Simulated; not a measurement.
**A CdSe/CdS heterostructure: alignment and tunnelling**

Wanted: offsets, T(E) and decay with thickness for CdSe/CdS. The lead is CdSe zinc blende(001) and the layer set into it CdS zinc blende(001), on a common net of side 4.2 Å (-4.2 % and +0.0 % against typed lattice constants near PBE's). Layer spacings come from each crystal relaxed along the normal on that net, and the joins take bond lengths estimated from both crystals. The first steps treat the bulk crystals alone. PBEsol has lattice constants of its own, so the true strain differs. A measured valence offset exists (0.42 eV, CdSe higher) and is compared at the end.

Program: an electronic-structure code. Level of theory: PBEsol DFT, plane waves, PAW files, in the first sound run; inputs show where later runs differ. Results are calculated unless marked as measured.

Report form: the programs' logs are mostly left out.

## Step 1: The structure

It takes space group I-4m2 (No. 119, tetragonal). The conventional cell has a = 4.200 Å, b = 4.200 Å, c = 6.382 Å, α = 90.00°, β = 90.00°, γ = 90.00°. Nearest to Cd lie 4 Se at 2.64 Å. Nearest to Se lie 4 Cd at 2.64 Å. Farther neighbours and most contacts between anions are not listed.

## Step 2: Relaxing along the normal, strain -0.042, crystal CdSe zinc blende(001)

The crystal is held to the common net and relaxed along the normal.

input.yaml reads:

```yaml
crystal:
  lattice:
    - [4.2, 0.0, 0.0]
    - [0.0, 4.2, 0.0]
    - [0.0, 0.0, 6.3822121266]
  atoms:
    - { symbol: Cd, position: [0.0, 0.0, 0.0] }
    - { symbol: Se, position: [0.5, 0.0, 0.25] }
    - { symbol: Cd, position: [0.5, 0.5, 0.5] }
    - { symbol: Se, position: [0.0, 0.5, 0.75] }
kpoints:
  mp_grid: { grid: [6, 6, 4] }
scf:
  occupations: { method: fixed }
  max_iter: 120
hamiltonian:
  xc: pbesol
output: {}
relax:
  f_tol: 0.01
  max_steps: 40
  cell: { fix: [a, b, angles] }
```

Run with:

```bash
$ dft run input.yaml --threads 4 --pin off --max-ram 16384MiB --backend cpu --events-out ev --progress --plain --runs-dir out
```

Elapsed: 7.9 s, on 4 threads of Arm Neoverse V2, shared host; peak memory 0.45 GiB.

Step by step:

| step | energy less that of the first step (eV) | largest force component (eV/Å) | pressure (GPa) | volume (Å³) |
| --- | --- | --- | --- | --- |
| 1 | 0.0000 | 0.0000 | -0.17 | 112.58 |
| 2 | -0.0069 | 0.0000 | 0.79 | 110.70 |
| 3 | -0.0069 | 0.0000 | 0.73 | 110.80 |
| 4* | -0.0067 | 0.0000 | 0.74 | 110.80 |

Relaxation steps marked * repeat the geometry before them on a plane-wave basis chosen anew for their cell, so energy and pressure can jump there.

Forces are held to the 16 operations that the run works with; a distortion that breaks them can't arise in this run.

| conventional cell, symmetrised | before | after | change |
| --- | --- | --- | --- |
| a (Å) | 4.200 | 4.200 | +0.0 % |
| b (Å) | 4.200 | 4.200 | +0.0 % |
| c (Å) | 6.382 | 6.281 | -1.6 % |
| volume (Å³/atom) | 28.15 | 27.70 | -1.6 % |

The relaxed structure:

```cif
data_structure
_symmetry_space_group_name_H-M 'P 1'
_symmetry_Int_Tables_number 1
_cell_length_a 4.2000
_cell_length_b 4.2000
_cell_length_c 6.2809
_cell_angle_alpha 90.000
_cell_angle_beta 90.000
_cell_angle_gamma 90.000
_cell_volume 110.80
loop_
_atom_site_label
_atom_site_type_symbol
_atom_site_fract_x
_atom_site_fract_y
_atom_site_fract_z
_atom_site_occupancy
Cd1 Cd 0.00000 0.00000 0.00000 1
Se2 Se 0.50000 0.00000 0.25000 1
Cd3 Cd 0.50000 0.50000 0.50000 1
Se4 Se 0.00000 0.50000 0.75000 1
```

Numbers from this step:

| Property | Result |
| --- | --- |
| free energy | -27218.7972 eV |
| Fermi energy | 7.630 eV |
| pressure | 0.7352 GPa |

## Step 3: Band edges, strain -0.042, crystal CdSe zinc blende(001)

The band edges of this cell are searched, off the mesh as well.

Changes to input.yaml since step 2:

```diff
@@ -4,3 +4,3 @@
     - [0.0, 4.2, 0.0]
-    - [0.0, 0.0, 6.3822121266]
+    - [0.0, 0.0, 6.2809331914]
   atoms:
@@ -12,2 +12,3 @@
   mp_grid: { grid: [6, 6, 4] }
+  band_path: { path: [VBM, CBM], npoints: 24 }
 scf:
@@ -17,6 +18,7 @@
   xc: pbesol
-output: {}
-relax:
-  f_tol: 0.01
-  max_steps: 40
-  cell: { fix: [a, b, angles] }
+output:
+  eigenvalues: true
+checkpoint:
+  write: CdSe.run
+  compress: false
+  write_wavefunctions: false
```

It took 11 s on 4 threads; peak memory 0.44 GiB; 42 s of CPU time.

This step gave:

| Property | Result |
| --- | --- |
| gap on the k-mesh | 0.4362 eV |
| gap on path | 0.4362 eV, by band count; negative where bands overlap |
| edge places on path | 0, 0 1/A along the path |

Levels at VBM (eV): -7.81, -7.75, -7.75, -7.64, -7.62, -7.57, -7.32, -4.46, -1.82, -1.82, -0.20, 0.00, 0.00, 0.44, 3.06, 3.95, 5.82, 5.82, 5.82.

The searched edges give 0.436 eV, as on the mesh.

## Step 4: Relaxing along the normal, strain -0.0001, crystal CdS zinc blende(001)

System of this step: CdS. Symmetry: F-43m, No. 216, cubic system. Conventional cell: a = 5.940 Å, b = 5.940 Å, c = 5.940 Å, α = 90.00°, β = 90.00°, γ = 90.00°. Nearest to Cd lie 4 S at 2.57 Å. S has 4 Cd at 2.57 Å nearest. Farther neighbours and most contacts between anions are not listed.

input.yaml reads:

```yaml
crystal:
  lattice:
    - [4.2, 0.0, 0.0]
    - [0.0, 4.2, 0.0]
    - [0.0, 0.0, 5.9402121266]
  atoms:
    - { symbol: Cd, position: [0.0, 0.0, 0.0] }
    - { symbol: S, position: [0.5, 0.0, 0.25] }
    - { symbol: Cd, position: [0.5, 0.5, 0.5] }
    - { symbol: S, position: [0.0, 0.5, 0.75] }
kpoints:
  mp_grid: { grid: [6, 6, 4] }
scf:
  occupations: { method: fixed }
  max_iter: 120
hamiltonian:
  xc: pbesol
output: {}
relax:
  f_tol: 0.01
  max_steps: 40
  cell: { fix: [a, b, angles] }
```

The job ended after 5.2 s (4 threads; peak memory 0.4 GiB).

The steps of the relaxation:

| step | energy less that of the first step (eV) | largest force component (eV/Å) | pressure (GPa) | volume (Å³) |
| --- | --- | --- | --- | --- |
| 1 | 0.0000 | 0.0000 | -3.16 | 104.79 |
| 2 | -0.0504 | 0.0000 | -1.11 | 100.58 |
| 3 | -0.0523 | 0.0000 | -0.57 | 99.61 |
| 4* | -0.0516 | 0.0000 | -0.57 | 99.61 |

Relaxation steps marked * repeat the geometry before them on a plane-wave basis chosen anew for their cell, so energy and pressure can jump there.

Forces are held to the 16 operations that the run works with; a distortion that breaks them can't arise in this run.

| cell as run | before | after | change |
| --- | --- | --- | --- |
| a (Å) | 4.200 | 4.200 | +0.0 % |
| b (Å) | 4.200 | 4.200 | +0.0 % |
| c (Å) | 5.940 | 5.647 | -4.9 % |
| volume (Å³/atom) | 26.20 | 24.90 | -4.9 % |

The relaxed structure:

```cif
data_structure
_symmetry_space_group_name_H-M 'P 1'
_symmetry_Int_Tables_number 1
_cell_length_a 4.2000
_cell_length_b 4.2000
_cell_length_c 5.6467
_cell_angle_alpha 90.000
_cell_angle_beta 90.000
_cell_angle_gamma 90.000
_cell_volume 99.61
loop_
_atom_site_label
_atom_site_type_symbol
_atom_site_fract_x
_atom_site_fract_y
_atom_site_fract_z
_atom_site_occupancy
Cd1 Cd 0.00000 0.00000 0.00000 1
S2 S 0.50000 0.00000 0.25000 1
Cd3 Cd 0.50000 0.50000 0.50000 1
S4 S 0.00000 0.50000 0.75000 1
```

Numbers from this step:

| Item | Value |
| --- | --- |
| free energy | -18140.4335 eV |
| Fermi energy | 6.839 eV |
| pressure | -0.5705 GPa |

## Step 5: Band edges, strain -0.0001, crystal CdS zinc blende(001)

The band edges of the next crystal.

Changes to input.yaml since step 4:

```diff
@@ -4,3 +4,3 @@
     - [0.0, 4.2, 0.0]
-    - [0.0, 0.0, 5.9402121266]
+    - [0.0, 0.0, 5.6466806725]
   atoms:
@@ -12,2 +12,3 @@
   mp_grid: { grid: [6, 6, 4] }
+  band_path: { path: [VBM, CBM], npoints: 24 }
 scf:
@@ -17,6 +18,7 @@
   xc: pbesol
-output: {}
-relax:
-  f_tol: 0.01
-  max_steps: 40
-  cell: { fix: [a, b, angles] }
+output:
+  eigenvalues: true
+checkpoint:
+  write: CdS.run
+  compress: false
+  write_wavefunctions: false
```

The job ended after 6.4 s (4 threads; peak memory 0.37 GiB).

Numbers from this step:

| Quantity | Value |
| --- | --- |
| free energy | -18140.4336 eV |
| gap on the k-mesh | 0.8990 eV |
| gap on path | 0.8990 eV, by band count; negative where bands overlap |

Levels at VBM (eV): -7.81, -7.81, -7.78, -7.61, -7.45, -7.45, -7.33, -7.31, -7.23, -6.81, -3.87, -2.11, -2.11, -0.14, -0.14, 0.00, 0.90, 3.20, 3.86, 6.34, 6.34, 6.36.

The searched edges give 0.899 eV, as on the mesh.

## Step 6: T(E) of the stack, stack CdSe 12 / CdS 2, barrier thickness 3.03 Å

This step: PBEsol DFT, plane waves, PAW files; ballistic transmission by layer matching, the first crystal as both leads.

System of this step: CdSe (12) / CdS (2). The cell holds 14 atoms: 6 Se, 7 Cd and 1 S. Cell: a = 4.200 Å, b = 4.200 Å, c = 21.864 Å, α = 84.5°, β = 84.5°, γ = 90.0°. Regions: 0: CdSe, 12 atoms (6 Se and 6 Cd); 1: CdS, 2 atoms (1 S and 1 Cd). The structure's axis is c.

The layer is set into the first crystal, whose middle serves as both leads. T(E) is solved over a window about the lead's gap, at the wavevectors (0, 0).

input.yaml reads:

```yaml
crystal:
  lattice:
    - [4.2, 0.0, 0.0]
    - [0.0, 4.2, 0.0]
    - [2.1, 2.1, 21.6614124639]
  atoms:
    - { symbol: Se, position: [0.5, 0.0, 0.0] }
    - { symbol: Cd, position: [0.4637550575, 0.4637550575, 0.072489885] }
    - { symbol: Se, position: [-0.072489885, 0.427510115, 0.1449797699] }
    - { symbol: Cd, position: [-0.1087348275, -0.1087348275, 0.2174696549] }
    - { symbol: Se, position: [0.3550202301, -0.1449797699, 0.2899595399] }
    - { symbol: Cd, position: [0.3187752876, 0.3187752876, 0.3624494249] }
    - { symbol: Se, position: [-0.2174696549, 0.2825303451, 0.4349393098] }
    - { symbol: Cd, position: [-0.2537145974, -0.2537145974, 0.5074291948] }
    - { symbol: Se, position: [0.2100404601, -0.2899595399, 0.5799190798] }
    - { symbol: Cd, position: [0.1737955176, 0.1737955176, 0.6524089648] }
    - { symbol: Se, position: [-0.3624494249, 0.1375505751, 0.7248988497] }
    - { symbol: Cd, position: [-0.3986943673, -0.3986943673, 0.7973887347] }
    - { symbol: S, position: [0.0699413928, -0.4300586072, 0.8601172143] }
    - { symbol: Cd, position: [0.0373564871, 0.0373564871, 0.9252870259] }
kpoints:
  mp_grid: { grid: [6, 6, 1] }
scf:
  occupations: { method: fermi_dirac, width: 0.02585 }
  max_iter: 120
hamiltonian:
  xc: pbesol
output:
  eigenvalues: true
  transmission:
    leads: [[5, 7]]
    kpoints: [[0.0, 0.0]]
    e_range: [-1.72, 2.18]
    de: 0.05
  write_potential: true
  write_density: true
  volumetric_format: npy
```

Elapsed: 35 s, on 4 threads; peak memory 1.7 GiB; 2.3 min of CPU time.

This step gave:

* free energy: -90726.5847 eV
* Fermi energy: 7.791 eV
* potential step in the lower lead: 2.1 meV
* slowest decay in the lead, at its filling level: 0.0483 Å⁻¹

One spin. Transmission, mean over the listed wavevectors against energy, zero at the Fermi level:

energy (eV), transmission, mean over the listed wavevectors and a bar:
```
    -1.72       1.93 ########################
    -1.62       2.05 ##########################
    -1.52       2.15 ###########################
    -1.42       2.22 ############################
    -1.32       2.27 ############################
    -1.17       2.34 #############################
    -1.07       2.37 #############################
    -0.97       2.39 ##############################
    -0.87       2.40 ##############################
    -0.77       2.41 ##############################
    -0.67       2.40 ##############################
    -0.57       2.37 ##############################
    -0.47       2.31 #############################
    -0.37       1.20 ###############
    -0.22       0.25 ###
    -0.12       0.00 
    -0.02       0.00 
     0.08       0.00 
     0.18       0.00 
     0.28       1.00 ############
     0.38       1.00 ############
     0.48       1.00 ############
     0.58       1.00 ############
     0.68       1.00 ############
     0.83       1.00 ############
     0.93       1.00 ############
     1.03       1.00 ############
     1.13       1.00 ############
     1.23       1.00 ############
     1.33       1.00 ############
     1.43       1.00 ############
     1.53       1.00 ############
     1.63       1.00 ############
     1.78       1.00 ############
     1.88       1.00 ############
     1.98       1.00 ############
     2.08       1.00 ############
     2.18       1.00 ############
```

Lower lead, k parallel (0, 0); values up to 1.5 1/Å, a degenerate pair printed once or twice; energies at which all values exceed this have no row. The Im kz of the slowest decaying states by energy, zero at the Fermi level:

| energy (eV) | decay 1 (Å⁻¹) | decay 2 (Å⁻¹) | decay 3 (Å⁻¹) | decay 4 (Å⁻¹) |
| --- | --- | --- | --- | --- |
| -1.620 | 1.13 | 1.44 | 1.44 | - |
| -1.420 | 1.12 | 1.43 | 1.43 | - |
| -1.220 | 1.11 | 1.42 | 1.42 | - |
| -1.020 | 1.09 | 1.41 | 1.41 | - |
| -0.820 | 1.08 | 1.40 | 1.40 | - |
| -0.620 | 1.06 | 1.39 | 1.39 | - |
| -0.420 | 1.03 | 1.38 | 1.38 | 1.48 |
| -0.220 | 0.0454 | 1.01 | 1.36 | 1.36 |
| -0.020 | 0.0483 | 0.171 | 0.171 | 0.982 |
| 0.180 | 0.0259 | 0.238 | 0.238 | 0.953 |
| 0.380 | 0.284 | 0.284 | 0.921 | 1.33 |
| 0.580 | 0.318 | 0.318 | 0.874 | 0.904 |
| 0.780 | 0.345 | 0.345 | 0.800 | 0.910 |
| 0.980 | 0.366 | 0.366 | 0.747 | 0.894 |
| 1.180 | 0.384 | 0.384 | 0.698 | 0.871 |
| 1.380 | 0.397 | 0.397 | 0.650 | 0.844 |
| 1.580 | 0.408 | 0.408 | 0.601 | 0.815 |
| 1.780 | 0.416 | 0.416 | 0.551 | 0.783 |
| 1.980 | 0.422 | 0.422 | 0.498 | 0.749 |

Lower lead, k parallel (0, 0). Table of Re kz of states that move upwards by energy, zero at the Fermi level:

| energy (eV) | channel 1 (Å⁻¹) | channel 2 (Å⁻¹) | channel 3 (Å⁻¹) |
| --- | --- | --- | --- |
| -1.72 | -0.702 | -0.702 | -0.259 |
| -1.57 | -0.632 | -0.632 | -0.233 |
| -1.47 | -0.591 | -0.591 | -0.216 |
| -1.32 | -0.533 | -0.533 | -0.190 |
| -1.17 | -0.479 | -0.479 | -0.164 |
| -1.07 | -0.443 | -0.443 | -0.147 |
| -0.92 | -0.390 | -0.390 | -0.121 |
| -0.77 | -0.337 | -0.337 | -0.0947 |
| -0.62 | -0.280 | -0.280 | -0.0665 |
| -0.52 | -0.239 | -0.239 | -0.0451 |
| -0.37 | -0.168 | -0.168 | - |
| -0.22 | -0.0431 | -0.0431 | - |
| -0.12 | - | - | - |
| -0.02 | - | - | - |
| 0.03 | - | - | - |
| 0.18 | - | - | - |
| 0.28 | 0.0295 | - | - |
| 0.43 | 0.0637 | - | - |
| 0.58 | 0.0911 | - | - |
| 0.68 | 0.108 | - | - |
| 0.83 | 0.133 | - | - |
| 0.98 | 0.157 | - | - |
| 1.08 | 0.173 | - | - |
| 1.23 | 0.197 | - | - |
| 1.38 | 0.221 | - | - |
| 1.53 | 0.245 | - | - |
| 1.63 | 0.261 | - | - |
| 1.78 | 0.285 | - | - |
| 1.93 | 0.310 | - | - |
| 2.03 | 0.327 | - | - |
| 2.18 | 0.352 | - | - |

At the listed wavevectors the lead's channels close after -0.22 eV and open again at +0.23 eV (grid energies). At +0.43 eV, 0.2 eV over the upper of these grid energies, the mean transmission is 1.00, and at -0.42 eV it is 2.2. In the worse lead the potential repeats within 2.1 meV, which the program lets pass.

## Step 7: Transmission through the layer, stack CdSe 12 / CdS 4, barrier thickness 5.85 Å

System of this step: CdSe (12) / CdS (4). The cell holds 16 atoms: 6 Se, 8 Cd and 2 S. Its edges and angles: a = 4.200 Å, b = 4.200 Å, c = 24.485 Å, α = 90.0°, β = 90.0°, γ = 90.0°. Regions: 0: CdSe, 12 atoms (6 Se and 6 Cd); 1: CdS, 4 atoms (2 S and 2 Cd). The structure's axis is c.

A thicker layer on the same net, with the same lead.

input.yaml reads:

```yaml
crystal:
  lattice:
    - [4.2, 0.0, 0.0]
    - [0.0, 4.2, 0.0]
    - [0.0, 0.0, 24.4847528002]
  atoms:
    - { symbol: Se, position: [0.5, 0.0, 0.0] }
    - { symbol: Cd, position: [0.5, 0.5, 0.064131066] }
    - { symbol: Se, position: [0.0, 0.5, 0.128262132] }
    - { symbol: Cd, position: [0.0, 0.0, 0.192393198] }
    - { symbol: Se, position: [0.5, 0.0, 0.256524264] }
    - { symbol: Cd, position: [0.5, 0.5, 0.32065533] }
    - { symbol: Se, position: [0.0, 0.5, 0.384786396] }
    - { symbol: Cd, position: [0.0, 0.0, 0.448917462] }
    - { symbol: Se, position: [0.5, 0.0, 0.513048528] }
    - { symbol: Cd, position: [0.5, 0.5, 0.577179594] }
    - { symbol: Se, position: [0.0, 0.5, 0.64131066] }
    - { symbol: Cd, position: [0.0, 0.0, 0.705441726] }
    - { symbol: S, position: [0.5, 0.0, 0.7609369757] }
    - { symbol: Cd, position: [0.5, 0.5, 0.818592047] }
    - { symbol: S, position: [0.0, 0.5, 0.8762471183] }
    - { symbol: Cd, position: [0.0, 0.0, 0.9339021896] }
kpoints:
  mp_grid: { grid: [6, 6, 1] }
scf:
  occupations: { method: fermi_dirac, width: 0.02585 }
  max_iter: 120
hamiltonian:
  xc: pbesol
output:
  eigenvalues: true
  transmission:
    leads: [[5, 7]]
    kpoints: [[0.0, 0.0]]
    e_range: [-1.72, 2.18]
    de: 0.05
  write_potential: true
  write_density: true
  volumetric_format: npy
  elf: true
```

The job ended after 37 s (4 threads; peak memory 2 GiB; 2.4 min of CPU time).

Numbers from this step:

- free energy: -99796.8040 eV
- Fermi energy: 7.747 eV
- potential step in the lower lead: 2.2 meV

One spin. Table of transmission, mean over the listed wavevectors by energy, zero at the Fermi level:

| energy (eV) | transmission, mean over the listed wavevectors |
| --- | --- |
| -1.72 | 2.91 |
| -1.57 | 2.64 |
| -1.47 | 2.48 |
| -1.32 | 2.26 |
| -1.17 | 2.09 |
| -1.07 | 1.99 |
| -0.92 | 1.85 |
| -0.77 | 1.73 |
| -0.62 | 1.59 |
| -0.52 | 1.48 |
| -0.37 | 0.365 |
| -0.22 | 0.0507 |
| -0.12 | 0 |
| -0.02 | 0 |
| 0.03 | 0 |
| 0.18 | 0 |
| 0.28 | 0.989 |
| 0.43 | 0.993 |
| 0.58 | 0.994 |
| 0.68 | 0.994 |
| 0.83 | 0.995 |
| 0.98 | 0.996 |
| 1.08 | 0.997 |
| 1.23 | 0.998 |
| 1.38 | 0.998 |
| 1.53 | 0.999 |
| 1.63 | 0.999 |
| 1.78 | 1.000 |
| 1.93 | 1.000 |
| 2.03 | 1.000 |
| 2.18 | 1.000 |

Valence density in the ca plane at fractional y = 0.000, with atoms of Se and Cd and S within 0.2 Å of it. It is the smooth field of the valence electrons, not physical close to the nuclei.

Values in e/Å³, 6 rows by 16 columns, each cell a mean:
```
 0  0  0  0  7  3  0  0  0  0  4  7  0  0  0  0
 1  0  0  0  0  0  1  0  0  0  0  0  1  0  0  0
11  0  0  0  0  1 15  1  0  0  0  0 14  2  0  0
 6  0  0  0  0  1  8  0  0  0  0  0  8  2  0  0
 0  0  0  0  1  1  0  0  0  0  1  1  0  0  0  0
 0  0  0  0 11  5  0  0  0  0  6 11  0  0  0  0
```
Columns run along c (16.0 Å, from fractional 0.00 to 0.65 of the cell), rows up along a (4.2 Å). Atoms in or near the plane, at fractional coordinates: Se at (0.00, 0.50), Cd at (0.19, 0.00), Se at (0.26, 0.50), Cd at (0.45, 0.00), Se at (0.51, 0.50).

Electrostatic potential energy in the ca plane at fractional y = 0.000, with atoms of Se and Cd and S within 0.2 Å of it. With pseudopotentials it is smooth inside the atoms' cores, unlike the true potential.

Values in eV, 6 rows by 16 columns, each cell a mean:
```
 12   5 -17  -5  11  12  12   9 -14 -11  10  12  12   0 -18   0
 12  10   3   2  -1  11  12  11   5   2   0  11  12   9   3   1
 12  12  11  -4  -4   5  12  12  11  -7 -22   6  12  12  10  -5
 12  12  10  -3  -7   7  12  12  11  -4 -19   8  12  11  10  -5
 12   9  -3   2   5  12  12  11   0   0   7  12  12   7  -4   4
 12   4 -20  -8  11  13  12   8 -17 -14   9  12  12  -2 -21  -2
```
Columns run along c (16.0 Å, from fractional 0.35 to 1.00 of the cell; values clipped at the 3rd and 97th percentile), rows up along a (4.2 Å). Atoms in or near the plane, at fractional coordinates: Cd at (0.45, 0.00), Se at (0.51, 0.50), Cd at (0.71, 0.00), S at (0.76, 0.50), Cd at (0.93, 0.00).

ELF in the ca plane at fractional y = 0.000, with atoms of Se and Cd and S within 0.2 Å of it. It is the smooth field of the valence electrons, not physical close to the nuclei.

Ten even steps from '0' (0.01) to '9' (0.86), each cell a mean:
```
11000000012578631110000000114687421110000001
55310000012345323554200000112454224542100000
88641000001222248887520000012222378876300000
88863000000112589888741000001124798888520000
36874100000014896358862000000137874478730000
26885100000015885148862000000137872278731000
68874100000013798678851000000126886688620000
88752000001112379988630000011122589887410000
77520000011233225776310000012333247764200000
32100000012466522332000000113566322321000000
10000000012589741100000000124798521100000001
```
Columns run along c (16.0 Å, from fractional 0.00 to 0.65 of the cell), rows up along a (4.2 Å). Atoms in or near the plane, at fractional coordinates: Se at (0.00, 0.50), Cd at (0.19, 0.00), Se at (0.26, 0.50), Cd at (0.45, 0.00), Se at (0.51, 0.50).

At the listed wavevectors the lead's channels close after -0.22 eV and open again at +0.28 eV (grid energies). At +0.48 eV, 0.2 eV over the upper of these grid energies, the mean transmission is 0.99, and at -0.42 eV it is 1.1. In the worse lead the potential repeats within 2.2 meV, which the program lets pass.

(Continued in part 2 of 2.)

[Logs are printed without paths, hosts, clocks, repeated set-up lines and the standing remarks that a program may print on its own settings, such as how far it seeks lower states.]

[Hosts, paths, dates, database ids (printed as entryN), source tags and the programs' standing remarks are cut or masked in the printed files.]
